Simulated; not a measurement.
**5-layer 2H-WSSe (2H stacking) in a perpendicular field**

What dipole does a perpendicular field induce in the 5-layer 2H-WSSe (2H stacking)? A positive field points along +c.

Calculated with an electronic-structure code; plane-wave DFT, PBE-D3(BJ), built-in PAW.

### Step 1. Starting point

The cell holds 15 atoms: 5 Se, 5 W and 5 S. Cell: a = 3.250 Å, b = 3.250 Å, c = 91.424 Å, α = 90.0°, β = 90.0°, γ = 120.0°. Regions: layer 1: 2H-WSSe, 3 atoms (1 Se, 1 W and 1 S); layer 2: 2H-WSSe, 3 atoms (1 Se, 1 W and 1 S); layer 3: 2H-WSSe, 3 atoms (1 Se, 1 W and 1 S); layer 4: 2H-WSSe, 3 atoms (1 Se, 1 W and 1 S); layer 5: 2H-WSSe, 3 atoms (1 Se, 1 W and 1 S). Vacuum lies along c.

### Step 2. Relaxing the slab

The starting cell is a guess, so the in-plane lattice and the atoms are relaxed first, with the slab cut off from its images along the normal.

Input file input.yaml:

```yaml
crystal:
  lattice:
    - [3.25, 0.0, 0.0]
    - [-1.625, 2.8145825623, 0.0]
    - [0.0, 0.0, 91.424064044]
  atoms:
    - { symbol: Se, position: [0.3333333333, 0.6666666667, 0.3347040007] }
    - { symbol: W, position: [0.0, 0.0, 0.3556035304] }
    - { symbol: S, position: [0.3333333333, 0.6666666667, 0.3741335847] }
    - { symbol: Se, position: [0.0, 0.0, 0.4074946044] }
    - { symbol: W, position: [0.3333333333, 0.6666666667, 0.428394134] }
    - { symbol: S, position: [0.0, 0.0, 0.4469241883] }
    - { symbol: Se, position: [0.3333333333, 0.6666666667, 0.480285208] }
    - { symbol: W, position: [0.0, 0.0, 0.5011847376] }
    - { symbol: S, position: [0.3333333333, 0.6666666667, 0.519714792] }
    - { symbol: Se, position: [0.0, 0.0, 0.5530758117] }
    - { symbol: W, position: [0.3333333333, 0.6666666667, 0.5739753413] }
    - { symbol: S, position: [0.0, 0.0, 0.5925053956] }
    - { symbol: Se, position: [0.3333333333, 0.6666666667, 0.6258664153] }
    - { symbol: W, position: [0.0, 0.0, 0.6467659449] }
    - { symbol: S, position: [0.3333333333, 0.6666666667, 0.6652959993] }
  periodic: [true, true, false]
kpoints:
  mp_grid: { grid: [12, 12, 1] }
hamiltonian:
  xc: pbe
  dispersion: d3bj
scf:
  occupations: { method: fermi_dirac, width: 0.05 }
  convergence: { dr2_threshold: 1.0e-09 }
relax:
  f_tol: 0.004
  max_steps: 90
  cell: {}
output:
  write_potential: true
  write_density: true
  volumetric_format: npy
```

Started as:

```sh
$ dft run input.yaml --threads 4 --pin off --max-ram 16384MiB --backend cpu --events-out ev --progress --plain --runs-dir out
```

Numbers of over 12 decimals in the logs are rounded to 6 here.

Output:

```text
Warning: relax.cell: scf.convergence.dr2_threshold = 1e-9 eV is looser than the 9.27084593452e-11 eV advised for a relaxation that steers and ends on the stress (1e-10 eV for each atom of the cell: 15, times the square of relax.cell.stress_2d_tol = 0.05 N/m over 40.2 Å (the atoms' height at the walk's start and 5 Å past either face), 1.243e-2 GPa, over a crystal's default 0.05). What an SCF threshold leaves in a stress goes as its square root, and in the free energy as the threshold itself, and one threshold admits the most on a small cell: [figures from the program's tests cut] Set scf.convergence.dr2_threshold to 9.27084593452e-11 eV or tighter. [rest of the remark cut]
Engine: dft, aarch64-unknown-linux-gnu
Pseudopotentials: kind: paw
Pseudopotential: Se, paw, valence charge 16, recommended cutoff 420 eV (normal), Se.paw
Pseudopotential: W, paw, valence charge 14, recommended cutoff 420 eV (normal), W.paw
Pseudopotential: S, paw, valence charge 6, recommended cutoff 420 eV (normal), S.paw
Functional definition: PBE
  parameter kappa = 0.804
  parameter beta = 0.066725
  exchange = pbe_x(kappa = kappa, mu = beta*pi^2/3)
  correlation = pbe_c(beta = beta)
Crystal: 15 atoms, lattice volume = 836.292 Å³
Basis set: ecut = 420 eV, 16697 PW (Γ), exchange–correlation on 48×48×1250 points (8 copies of the dense FFT grid, shifted against one another)
Bands: 108, of which v1, the nominal top of the filled ones, is band 90 counted from 1 (89 counted from 0)
Symmetry: 6 space group operations
Space group: P3m1 (ITA 156), of the structure as read, at distance tolerance 9.4e-5 Å
k-points: 19 of 144 (time reversal used)
Non-local potential: Se, projectors of the file, l = 0: 2, l = 1: 2, l = 2: 3, l = 3: 1
Non-local potential: W, projectors of the file, l = 0: 3, l = 1: 2, l = 2: 2, l = 3: 1
Non-local potential: S, projectors of the file, l = 0: 2, l = 1: 2, l = 2: 2
PAW form: soft (Blöchl's): semilocal exchange-correlation on the pseudo side does not see the compensation charge
PAW one-centre angular grid: Se, 590 points (default); XC on 64 Gauss nodes
PAW one-centre angular grid: W, 590 points (default); XC on 64 Gauss nodes
PAW one-centre angular grid: S, 110 points (default); XC on 64 Gauss nodes
Initial density: superposition of atomic densities (neutral atoms: chi_scale 0, normalization atom), corrected by the library's trained network
Initial wavefunctions: pseudopotential atomic-orbital guess
Functional: x = pbe(κ = 0.804, μ = 0.219515), c = pbe(β = 0.066725)
SCF iter   1: F=—  HF=-83793.481880 eV  |F-HF|=—  |Δ(HF+E_count)|=         —  Δρ=3.40e-3  dr2=5.34e-1  ethr=1.77e-3  ⟨swp⟩=10.5  Hψ=10954  notcnv=0  defer=7
preconditioner: auto → LDOS  [insulator: Δε(μ)=0.160 eV  Ē_g=7.628 eV  σ=0.050 eV  W_gap=0.59  n_scr=60 (ndim 8)  ℏωp=12.2 eV  f_vac=0.632  D(μ)=0.86/eV (n_scr^D=12)  ε∞_Penn≈3.5  β→1.0]
SCF iter   2: F=—  HF=-83793.787489 eV  |F-HF|=—  |Δ(HF+E_count)|=   3.06e-1  Δρ=6.64e-3  dr2=3.77e0  ethr=2.97e-4  ⟨swp⟩=4.4  Hψ=4464  notcnv=0  defer=159  recentre
SCF iter   3: F=—  HF=-83793.494078 eV  |F-HF|=—  |Δ(HF+E_count)|=   2.93e-1  Δρ=2.36e-3  dr2=3.21e-1  ethr=2.97e-4  ⟨swp⟩=5.1  Hψ=4362  notcnv=0  defer=156
SCF iter   4: F=—  HF=-83793.478449 eV  |F-HF|=—  |Δ(HF+E_count)|=   1.56e-2  Δρ=1.11e-3  dr2=1.61e-2  ethr=1.78e-4  ⟨swp⟩=2.9  Hψ=2870  notcnv=0  defer=151
SCF iter   5: F=—  HF=-83793.484327 eV  |F-HF|=—  |Δ(HF+E_count)|=   5.88e-3  Δρ=6.95e-4  dr2=2.54e-2  ethr=8.96e-6  ⟨swp⟩=3.1  Hψ=3775  notcnv=0  defer=151
SCF iter   6: F=—  HF=-83793.484348 eV  |F-HF|=—  |Δ(HF+E_count)|=   2.09e-5  Δρ=3.52e-4  dr2=1.11e-2  ethr=8.96e-6  ⟨swp⟩=2.5  Hψ=2665  notcnv=0  defer=148
SCF iter   7: F=—  HF=-83793.483687 eV  |F-HF|=—  |Δ(HF+E_count)|=   6.60e-4  Δρ=1.61e-4  dr2=9.19e-4  ethr=6.19e-6  ⟨swp⟩=2.4  Hψ=2732  notcnv=0  defer=145
SCF iter   8: F=—  HF=-83793.483727 eV  |F-HF|=—  |Δ(HF+E_count)|=   4.01e-5  Δρ=8.46e-5  dr2=8.51e-5  ethr=5.10e-7  ⟨swp⟩=2.9  Hψ=3324  notcnv=0  defer=145
SCF iter   9: F=—  HF=-83793.483697 eV  |F-HF|=—  |Δ(HF+E_count)|=   3.01e-5  Δρ=3.91e-5  dr2=3.75e-5  ethr=4.73e-8  ⟨swp⟩=3.1  Hψ=3539  notcnv=0  defer=145
SCF iter  10: F=—  HF=-83793.483702 eV  |F-HF|=—  |Δ(HF+E_count)|=   4.40e-6  Δρ=1.77e-5  dr2=8.89e-6  ethr=2.08e-8  ⟨swp⟩=3.0  Hψ=3163  notcnv=0  defer=145
SCF iter  11: F=—  HF=-83793.483109 eV  |F-HF|=—  |Δ(HF+E_count)|=   5.93e-4  Δρ=1.08e-5  dr2=2.76e-6  ethr=4.94e-9  ⟨swp⟩=3.0  Hψ=3120  notcnv=0  defer=148
SCF iter  12: F=—  HF=-83793.483109 eV  |F-HF|=—  |Δ(HF+E_count)|=   2.88e-7  Δρ=6.71e-6  dr2=9.15e-7  ethr=1.53e-9  ⟨swp⟩=3.0  Hψ=3053  notcnv=0  defer=148
SCF iter  13: F=—  HF=-83793.483110 eV  |F-HF|=—  |Δ(HF+E_count)|=   3.50e-7  Δρ=2.13e-6  dr2=1.94e-7  ethr=5.08e-10  ⟨swp⟩=3.1  Hψ=3250  notcnv=0  defer=148
SCF iter  14: F=—  HF=-83793.483110 eV  |F-HF|=—  |Δ(HF+E_count)|=   8.45e-8  Δρ=1.31e-6  dr2=7.26e-8  ethr=1.08e-10  ⟨swp⟩=3.0  Hψ=3119  notcnv=0  defer=148
SCF iter  15: F=—  HF=-83793.483110 eV  |F-HF|=—  |Δ(HF+E_count)|=   1.10e-8  Δρ=7.53e-7  dr2=2.50e-8  ethr=4.03e-11  ⟨swp⟩=3.1  Hψ=3271  notcnv=0  defer=148
SCF iter  16: F=—  HF=-83793.483110 eV  |F-HF|=—  |Δ(HF+E_count)|=  7.13e-10  Δρ=4.69e-7  dr2=1.70e-8  ethr=1.39e-11  ⟨swp⟩=3.1  Hψ=3145  notcnv=0  defer=148
SCF iter  17: F=—  HF=-83793.483110 eV  |F-HF|=—  |Δ(HF+E_count)|=   2.60e-9  Δρ=2.89e-7  dr2=2.15e-9  ethr=9.47e-12  ⟨swp⟩=2.9  Hψ=2792  notcnv=0  defer=148
SCF iter  18: F=-83793.483110 eV  HF=-83793.483110 eV  |F-HF|=6.07e-9  |Δ(HF+E_count)|=   2.95e-9  Δρ=1.86e-7  dr2=4.99e-10  ethr=1.00e-12  ⟨swp⟩=11.8  Hψ=14848  notcnv=0
SCF 1 converged in 18 iterations: F = -83793.483110 eV  dr2 = 4.99e-10
  greatest PAW one-centre occupation: 1.000 electrons in one spin orbital (limit 2), on the Se atom at site 12 (counted from 0), in its partial waves of l = 2
relax step   1: F+E_penalty+E_count = -83793.48310960 eV  Δ(F+E_penalty+E_count) = +0.000e0 eV  max|allowed force component| = 2.680e0 eV/Å  Δτ_max = 0.0000 Å  P = -33.972 N/m  Ω = 836.292 Å³  fix = [c, alpha, beta]  reactions: c -0.000 N/m  (18 SCF iters, accepted)
Crystal: 15 atoms, lattice volume = 816.119 Å³
Basis set: ecut = 420 eV, 16193 PW (Γ), exchange–correlation on 48×48×1250 points (8 copies of the dense FFT grid, shifted against one another)
Initial density: handed on by an earlier stage of this run
Initial wavefunctions: those handed on with the density
iter 1 solved again at ethr=8.19e-4 eV; its pass at ethr=3.10e-3 eV (dr2=1.47e0 eV) is discarded
[...]
relax step  12: F+E_penalty+E_count = -83796.19825071 eV  Δ(F+E_penalty+E_count) = -9.291e-6 eV  max|allowed force component| = 3.575e-3 eV/Å  Δτ_max = 0.0106 Å  P = -0.009 N/m  Ω = 819.115 Å³  energy of the carried Pulay correction = +8.904e-4 eV  fix = [c, alpha, beta]  reactions: c -0.000 N/m  (13 SCF iters, accepted)
relax step  13: F+E_penalty+E_count = -83796.19825396 eV  Δ(F+E_penalty+E_count) = -3.258e-6 eV  max|allowed force component| = 1.396e-3 eV/Å  Δτ_max = 0.0041 Å  P = -0.007 N/m  Ω = 819.140 Å³  energy of the carried Pulay correction = +8.891e-4 eV  fix = [c, alpha, beta]  reactions: c -0.000 N/m  (11 SCF iters, accepted)
Initial wavefunctions: pseudopotential atomic-orbital guess (no wavefunctions were taken with the density)
iter 1 solved again at ethr=2.94e-7 eV; its pass at ethr=3.10e-3 eV (dr2=5.30e-4 eV) is discarded
SCF iter   1: F=—  HF=-83796.197864 eV  |F-HF|=—  |Δ(HF+E_count)|=         —  Δρ=1.98e-5  dr2=4.74e-7  ethr=2.94e-7  ⟨swp⟩=6.6  Hψ=20800  notcnv=0
eigensolver tolerance schedule: the retry pair's looser diagonalisation over-reported the residual by 1116.69 of it (diagonalisation noise at 0.12 of the residual, at the tolerance the schedule requests for it); recorded, not acted on — ethr = c·dr2/N_el stays at c = 1.0e-1
preconditioner: auto → LDOS  [insulator: Δε(μ)=0.155 eV  Ē_g=8.408 eV  σ=0.050 eV  W_gap=0.60  n_scr=60 (ndim 8)  ℏωp=12.3 eV  f_vac=0.654  D(μ)=0.54/eV (n_scr^D=10)  ε∞_Penn≈3.1  β→1.0]
SCF iter   2: F=—  HF=-83796.197221 eV  |F-HF|=—  |Δ(HF+E_count)|=   6.43e-4  Δρ=2.73e-6  dr2=1.35e-7  ethr=2.63e-10  ⟨swp⟩=5.7  Hψ=7244  notcnv=0
SCF iter   3: F=—  HF=-83796.197221 eV  |F-HF|=—  |Δ(HF+E_count)|=   9.40e-9  Δρ=3.13e-6  dr2=4.47e-7  ethr=7.49e-11  ⟨swp⟩=3.2  Hψ=4529  notcnv=0  recentre
SCF iter   4: F=—  HF=-83796.197221 eV  |F-HF|=—  |Δ(HF+E_count)|=   3.99e-8  Δρ=2.06e-6  dr2=1.68e-7  ethr=7.49e-11  ⟨swp⟩=3.3  Hψ=4071  notcnv=0
SCF iter   5: F=—  HF=-83796.197221 eV  |F-HF|=—  |Δ(HF+E_count)|=   2.39e-8  Δρ=6.01e-7  dr2=1.98e-8  ethr=7.49e-11  ⟨swp⟩=2.9  Hψ=3352  notcnv=0
SCF iter   6: F=—  HF=-83796.197221 eV  |F-HF|=—  |Δ(HF+E_count)|=   1.85e-9  Δρ=3.05e-7  dr2=1.35e-9  ethr=1.10e-11  ⟨swp⟩=3.6  Hψ=3287  notcnv=0
SCF iter   7: F=-83796.197221 eV  HF=-83796.197221 eV  |F-HF|=9.02e-10  |Δ(HF+E_count)|=  4.80e-10  Δρ=1.93e-7  dr2=7.71e-10  ethr=1.00e-12  ⟨swp⟩=17.3  Hψ=17824  notcnv=0
SCF 14 converged in 7 iterations: F = -83796.197221 eV  dr2 = 7.71e-10
relax step  14: F+E_penalty+E_count = -83796.19722081 eV  Δ(F+E_penalty+E_count) = +1.033e-3 eV  max|allowed force component| = 1.329e-3 eV/Å  Δτ_max = 0.0000 Å  P = +0.006 N/m  Ω = 819.140 Å³  fix = [c, alpha, beta]  reactions: c +0.000 N/m  stress off target by 6.49e-3 N/m on what of the cell is left free  SCF on the basis re-selected at this cell (its energy is not comparable with the rows above)  (7 SCF iters)
basis re-selected at this cell: Δ(F+E_penalty+E_count) = +1.033e-3 eV, ΔP = +0.013 N/m vs the last step (what re-selecting the basis moved, of the pressure what is left beyond the Pulay correction that the steps carried, after the strain that the cell walked since its last selection, with what the two solves' SCF thresholds leave and, on support functions, any second-order correction that the steps lacked; it is no m [...]
WARN: The output density's exchange-correlation potential varies sharply where the density is thin. Do not read a vacuum level from v_tot or v_xc, or from such a field of the output density. On a cell that repeats whose density bears no net charge and no dipole along the vacuum's axis use v_es (v_loc + v_h of the components); under efield.dipole_correction with no amplitude use v_es + v_field, which holds any externa [...]
SCF converged after 7 iterations
Free energy (F): -83796.197221 eV
Harris-Foulkes:  -83796.197221 eV  (|F-HF|=9.02e-10)
Internal energy: -83796.192190 eV  (E = F + TS)
E sigma→0 (E₀):  -83796.194705 eV
Entropy (-TS):   -0.005031 eV (-0.335 meV/atom)
Fermi energy:    -4.522418 eV
--- Per-component energies (eV) ---
  E_band       = -5715.116174
  E_kinetic    = 3392.358908
  E_local      = -4135469.207568  (includes V_loc(G=0)·N_el)
  E_nonlocal   = -2831.659205
  E_hartree    = 2065440.957728
  E_xc         = -2348.070382
  E_vxc        = -2131.399285  (∫ρ·V_xc dr)
  E_paw        = -55371.429133  (= ΣΔE_a)
  E_vpaw       = 442.879555  (= ΣTr[D̂ρ^β])
  E_aug_tail   = -0.003314  (compensation charges beyond the density's cutoff)
  E_ewald      = 2043397.289992
  E_disp       = -6.429216  (pairwise vdW)
  E_smearing   = -0.005031  (= −TS)
  E_closure    = -0.000000  (closes the sum)
  Σ components = -83796.197221   (vs F -83796.197221, Δ=0.00e0)
--- Forces (eV/Å), atoms counted from 1 ---
  atom   1  Se     0.00000000    -0.00000000     0.00032935
  atom   2  W      0.00000000     0.00000000    -0.00038343
  atom   3  S      0.00000000    -0.00000000    -0.00127568
  atom   4  Se     0.00000000     0.00000000     0.00132884
  atom   5  W      0.00000000    -0.00000000     0.00011003
  atom   6  S      0.00000000     0.00000000     0.00068526
  atom   7  Se     0.00000000    -0.00000000    -0.00092086
  atom   8  W      0.00000000     0.00000000    -0.00030090
  atom   9  S      0.00000000    -0.00000000     0.00026656
  atom  10  Se     0.00000000     0.00000000     0.00015249
  atom  11  W      0.00000000    -0.00000000    -0.00015885
  atom  12  S      0.00000000     0.00000000    -0.00006885
  atom  13  Se     0.00000000    -0.00000000     0.00036800
  atom  14  W      0.00000000     0.00000000    -0.00018163
  atom  15  S      0.00000000     0.00000000     0.00005131
  max |Σ_I F_I| component: 1.63e-6 eV/Å
--- 2D stress c σ (N/m, compression-positive) ---
        0.006494       0.000000      -0.000000
       -0.000000       0.006494      -0.000000
       -0.000000      -0.000000       0.000000
  P = ½ c Tr σ = 0.0065 N/m
--- Band table (eV; the first three rows and the last of 19) ---
  k-point 0: bands = [... 86 lower, -5.5034, -5.2166, -4.9124, -4.4839, -3.1970, -3.1970, -2.9247, -2.9247, ... 14 higher]
  k-point 1: bands = [... 86 lower, -5.5725, -5.2887, -5.0295, -4.6393, -3.3509, -3.2537, -3.1618, -2.9112, ... 14 higher]
  k-point 2: bands = [... 86 lower, -5.9740, -5.6748, -5.3834, -5.0340, -3.9352, -3.4934, -3.3994, -3.1987, ... 14 higher]
  k-point 18: bands = [... 86 lower, -5.7838, -5.4510, -5.1186, -4.6607, -4.3132, -3.9292, -3.5984, -3.3517, ... 14 higher]
  the weakly bound empty levels are not read free of the cell's end (no_gap_told)
--- Relaxed structure (13 steps of the walk, 11 accepted, 1 SCFs on fresh bases) ---
  F+E_penalty+E_count = -83796.19722081 eV   max|allowed force component| = 1.329e-3 eV/Å   (the final SCF, on the basis selected at the relaxed cell)
  cell:  # Å, volume = 819.1398 Å³
    - [3.216499, -2.479561746386689e-18, 0]
    - [-1.608250, 2.785570, 0]
    - [0, 0, 91.424064044]
  atoms:
    - { symbol: Se, position: [0.333333, 0.666667, 0.345938] }
    - { symbol: W, position: [-1.9066242932643395e-17, -2.0395208157718874e-17, 0.364761] }
    - { symbol: S, position: [0.333333, 0.666667, 0.381627] }
    - { symbol: Se, position: [-1.3807191856559683e-17, -2.039520815771886e-17, 0.414126] }
    - { symbol: W, position: [0.333333, 0.666667, 0.432926] }
    - { symbol: S, position: [-5.937454977613538e-18, -2.039520815771886e-17, 0.449776] }
    - { symbol: Se, position: [0.333333, 0.666667, 0.482275] }
    - { symbol: W, position: [2.375768231580771e-19, -2.0395208157718865e-17, 0.501071] }
    - { symbol: S, position: [0.333333, 0.666667, 0.517919] }
    - { symbol: Se, position: [5.5736502535577056e-18, -2.039520815771886e-17, 0.550399] }
    - { symbol: W, position: [0.333333, 0.666667, 0.569196] }
    - { symbol: S, position: [1.3467125702497732e-17, -2.039520815771886e-17, 0.586037] }
    - { symbol: Se, position: [0.333333, 0.666667, 0.618469] }
    - { symbol: W, position: [1.9787947463567516e-17, -2.0395208157718868e-17, 0.637262] }
    - { symbol: S, position: [0.333333, 0.666667, 0.654142] }
```

The job ended after 26 min (4 threads of Arm Neoverse V1, shared host; peak memory 2.9 GiB).

Step by step:

| step | energy less that of the first step (eV) | largest force component (eV/Å) | volume (Å³) |
| --- | --- | --- | --- |
| 1 | 0.0000 | 2.6795 | 836.29 |
| 2 | -2.4895 | 1.0124 | 816.12 |
| 3 | -2.6112 | 0.1463 | 820.10 |
| 4 | -2.6492 | 0.1055 | 814.84 |
| 5 | -2.6881 | 0.0821 | 820.86 |
| 6 | -2.7103 | 0.0529 | 816.83 |
| 7 | -2.7090 | 0.0851 | 820.53 |
| 8 | -2.7145 | 0.0286 | 819.24 |
| 9 | -2.7099 | 0.0488 | 819.62 |
| 10 | -2.7151 | 0.0078 | 819.14 |
| 11 | -2.7151 | 0.0054 | 819.03 |
| 12 | -2.7151 | 0.0036 | 819.11 |
| 13 | -2.7151 | 0.0014 | 819.14 |
| 14* | -2.7141 | 0.0013 | 819.14 |

Relaxation steps marked * repeat the geometry before them on a plane-wave basis chosen anew for their cell, so energy and pressure can jump there. Relaxation steps 7, 9 were tried and not accepted.

The run keeps the 6 symmetry operations that it works with, so distortions that break them were not tested.

| cell as run | before | after | change |
| --- | --- | --- | --- |
| a (Å) | 3.250 | 3.216 | -1.0 % |
| b (Å) | 3.250 | 3.216 | -1.0 % |

The atoms that moved most (Å, along periodic axes as changes of fractional coordinates times the final cell, across vacuum about the mean position):

| atom | dx | dy | dz | length |
| --- | --- | --- | --- | --- |
| Se1 | 0.000 | 0.000 | 1.027 | 1.027 |
| S15 | 0.000 | 0.000 | -1.020 | 1.020 |
| W14 | 0.000 | 0.000 | -0.869 | 0.869 |
| W2 | 0.000 | 0.000 | 0.837 | 0.837 |
| S3 | 0.000 | 0.000 | 0.685 | 0.685 |
| Se13 | 0.000 | 0.000 | -0.676 | 0.676 |
| Se4 | 0.000 | 0.000 | 0.606 | 0.606 |
| S12 | 0.000 | 0.000 | -0.591 | 0.591 |

Numbers from this step:

* energy at zero smearing: -83796.1947 eV

The lattice constant a goes from 3.250 to 3.216 Å.

(Part 1 of 3 ends here.)

[Logs are printed without paths, hosts, clocks, repeated set-up lines and the standing remarks that a program may print on its own settings, such as how far it seeks lower states.]

[Hosts, paths, dates, database ids (printed as entryN), source tags and the programs' standing remarks are cut or masked in the printed files.]

[Maps of the electrostatic potential energy from the program leave out the sawtooth potential of an applied field or a dipole correction, so their vacuum need not be flat; planar profiles and work functions include it.]
